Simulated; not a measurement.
# One crystal, many levels of theory: InP (honeycomb monolayer), part 2 of 2

Wanted: a ladder of band gaps for InP (honeycomb monolayer), cheapest first.

Density functionals, hybrids and G0W0, plane waves, PAW. Known limits of the many-body steps: not at the basis limit; coarse mesh for a sheet; no spin-orbit coupling.

So far. Step 5 (HSE06 on the 3×3×1 mesh): The gap stands +0.92 eV against PBEsol. Step 6 (PBE0 on the 3×3×1 mesh): The gap stands +1.63 eV against PBEsol.

In doubt: masses and optical values from hybrid runs of this build are listed as unsure (step 8), which bears on the screening that GW takes from such a start.

### Step 7. G0W0@PBEsol, 6×6×1 mesh, 707 empty bands, screening to 90 eV, PAW set soft_1 files

G0W0 replaces the xc potential by the self-energy, built once from these orbitals. Only a window of levels is corrected, while the sums run over the empty bands that the input names. This step takes PAW set soft_1 files.

This step: G0W0 on PBEsol, plane waves, PAW; PAW set soft_1.

Contents of input.yaml:

```yaml
crystal:
  lattice:
    - [4.1722798442, 0.0, 0.0]
    - [-2.0861399221, 3.6133003367, 0.0]
    - [0.0, 0.0, 24.2]
  atoms:
    - { symbol: In, position: [0.3333333333, 0.6666666667, 0.4901038385] }
    - { symbol: P, position: [0.6666666667, 0.3333333333, 0.5098961615] }
  periodic: [true, true, false]
kpoints:
  mp_grid: { grid: [6, 6, 1] }
hamiltonian:
  xc: pbesol
  pseudopotentials: { kind: paw, paw: { folder: soft_1 }, xc_functional: pbe }
scf:
  occupations: { method: fixed }
  convergence: { dr2_threshold: 1.0e-10 }
gw:
  n_empty_bands: 707
  ecut_chi: 90.0
  qp_bands: [v2, c2]
  qp_kpoints: band_edges
  screening: { model: contour_deformation }
```

Started as:

```
> dft run input.yaml --threads 8 --pin off --max-ram 17510MiB --backend cpu --events-out ev --progress --plain --runs-dir out
```

Numbers of over 12 decimals in the logs are rounded to 6 here.

What it wrote:

```text
[...]
Crystal: 2 atoms, lattice volume = 364.832 Å³
Basis set: ecut = 420 eV, 7035 PW (Γ)
Bands: 13, of which v1, the nominal top of the filled ones, is band 9 counted from 1 (8 counted from 0)
Symmetry: 6 space group operations
[...]
k-points: 7 of 36 (time reversal used)
[...]
1    11     -1.4207    -4.6689    -3.0482    -8.0157  0.7019    -1.1219    -1.1222  root
[...]
6     8     -8.2214   -15.0138     2.3766   -12.0822  0.6239    -8.8043    -8.7764  root
     6     9     -5.2164   -14.3311     1.3855   -12.3449  0.6629    -5.8466    -5.8170  root
     6    10     -3.0543    -6.3779    -3.3007   -10.0509  0.6999    -2.6725    -2.6821  root
     6    11      0.2111    -3.7259    -3.4172    -7.3907  0.7325     0.4674     0.4587  root
[key lines of the parts left out:]
SCF converged after 11 iterations
Free energy (F): -6264.893569 eV
Fermi energy:    -5.216368 eV
```

Run time: 5.5 min. Hardware: 8 threads of Arm Neoverse V1, shared host; peak memory 14 GiB.

Numbers from this step:

```yaml
bands_summed: 716
plane_waves_in_the_screening_matrix: 739
g0w0_gap_on_the_mesh: 2.260 eV
k_of_the_valence_top: 0.3333, 0.3333, 0
k_of_the_conduction_bottom: 0, 0, 0
starting_gap_on_the_mesh: 1.164 eV
least_direct_g0w0_gap_on_the_computed_points: 2.396 eV
```

The gap on the mesh goes from 1.16 eV to 2.26 eV, a correction of +1.10 eV. Between the two edge states, bare exchange in place of the xc potential would open the gap by 5.80 eV, and correlation takes back 4.70 eV.

### Step 8. G0W0@HSE06, 6×6×1 mesh, 328 empty bands, screening to 54 eV, PAW set soft_1 files

One-shot GW remembers its start. Another functional's orbitals and levels show by how much. Bands and cutoff are not those of the step before, so part of the change comes from them.

This step: G0W0 on HSE06, plane waves, PAW; PAW set soft_1.

input.yaml, the sections that differ from step 7:

```yaml
hamiltonian:
  xc: hse06
  pseudopotentials: { kind: paw, paw: { folder: soft_1 } }
scf:
  occupations: { method: fixed }
gw:
  n_empty_bands: 328
  ecut_chi: 54.0
  qp_bands: [v2, c2]
  qp_kpoints: band_edges
  screening: { model: contour_deformation }
# crystal, kpoints: as in step 7
```

What it wrote:

```text
[...]
Crystal: 2 atoms, lattice volume = 364.832 Å³
Basis set: ecut = 420 eV, 7035 PW (Γ)
Bands: 13, of which v1, the nominal top of the filled ones, is band 9 counted from 1 (8 counted from 0)
Symmetry: 6 space group operations
[...]
k-points: 7 of 36 (time reversal used)
[...]
1    10     -2.3786    -7.9561    -2.8960   -11.4195  0.7652    -1.8012    -1.8113  root
     1    11     -1.1376    -4.0546    -2.3295    -6.7582  0.8048    -0.7594    -0.7635  root
[...]
6     8     -8.7561   -15.0891     2.1186   -12.7170  0.6932    -9.0129    -9.0096  root
     6     9     -5.5671   -14.3861     1.3347   -12.7179  0.7320    -5.9040    -5.9006  root
     6    10     -2.6526    -5.9318    -2.8772    -9.2557  0.7666    -2.1998    -2.2059  root
     6    11      0.5741    -3.3281    -2.8951    -6.4652  0.7624     0.8179     0.8161  root
[key lines of the parts left out:]
Free energy (F): -6357.603330 eV
Fermi energy:    -5.567052 eV
```

The job ended after 3.2 min (8 threads; peak memory 2.2 GiB; 24 min of CPU time).

Numbers from this step:

| Item | Value |
| --- | --- |
| bands summed | 337 |
| plane waves in the screening matrix | 347 |
| G0W0 gap on the mesh | 3.006 eV |
| k of the valence top | 0.3333, 0.3333, 0 |
| k of the conduction bottom | 0, 0, 0 |
| starting gap on the mesh | 2.052 eV |
| least direct G0W0 gap on the computed points | 3.053 eV |

Against the run with 6×6×1 mesh, 707 empty bands, screening to 90 eV, PAW set soft_1 files on PBEsol, the gap moves by +0.75 eV, while the start moved by +0.89 eV.

### Step 9. The ladder

Times are wall times on 8 threads of Arm Neoverse V1, shared host, good to a factor of about two. G0W0 rows are gaps on the mesh, lowered by the amount that the mesh misses the start's edges, a rough step that assumes the same correction there, and left as they are where G0W0 moved an edge. Each GW time includes its own self-consistent start, and the row with a band path holds that path's cost.

| level | mesh | empty bands, cutoff | gap (eV) | least direct gap (eV) | time |
| --- | --- | --- | --- | --- | --- |
| PBEsol | 6×6×1 | - | 1.16 | 1.34 | 1.9 s |
| PBEsol+SOC | 6×6×1 | - | 1.16 | 1.29 | 9.4 s |
| r2SCAN | 6×6×1 | - | 1.66 | 1.81 | 2.9 s |
| HSE06 | 3×3×1 | - | 2.08 | 2.30 | 9.1 s |
| PBE0 | 3×3×1 | - | 2.80 | 3.01 | 8.8 s |
| G0W0@PBEsol | 6×6×1 | 707, 90 eV | 2.26 | - | 5.5 min |
| G0W0@HSE06 | 6×6×1 | 328, 54 eV | 3.01 | - | 3.2 min |

### Step 10. Summary of results

| Property | Result |
| --- | --- |
| PBEsol | 1.16 eV |
| PBEsol+SOC | 1.16 eV |
| r2SCAN | 1.66 eV |
| HSE06 | 2.08 eV |
| PBE0 | 2.80 eV |
| G0W0@PBEsol | 2.26 eV (716 bands) |
| G0W0@HSE06 | 3.01 eV (337 bands) |
| how G0W0 is read | gap on the mesh, lowered by the amount that the mesh misses the start's edges, a rough step that assumes the same correction there |
| known limits | not at the basis limit; coarse mesh for a sheet; no spin-orbit coupling |

In words: The lowest rung within 0.25 eV of G0W0@PBEsol is HSE06 (2.08 eV), though that yardstick moves with the start of G0W0. Of the functionals, HSE06 lies nearest G0W0@PBEsol (−0.18 eV), at 0.028 times its time. The G0W0 values span 0.75 eV over their starting points, which themselves span 0.89 eV; the highest and lowest are at different counts of bands, so the spread is not like for like. PBE0 lies 0.71 eV above HSE06, from the long-range exchange that HSE06 screens away. Spin-orbit coupling changes the PBEsol gap by −0.006 eV; only rows marked SOC hold it. The G0W0 rows differ in bands and cutoff, so their differences hold a basis part of either sign. Bands and cutoff are finite, so the gap is not at the basis limit. The miss can reach some tenths of an eV and take either sign; the mesh is an error of its own. The mesh in the plane is coarse for a sheet; gap and any exciton binding can still move on denser ones.

[Paths, hosts, dates, memory and timing lines, banners, echoed tables and standing remarks are left out of the program output.]

[Logs are printed without paths, hosts, clocks, repeated set-up lines and the standing remarks that a program may print on its own settings, such as how far it seeks lower states.]

[Runs of the session that timed out or met a known fault of the program may be left out.]

[Cells called generated may have been cut or substituted from an entry of the Crystallography Open Database or the Materials Project.]

[Hosts, paths, dates, database ids (printed as entryN), source tags and the programs' standing remarks are cut or masked in the printed files.]
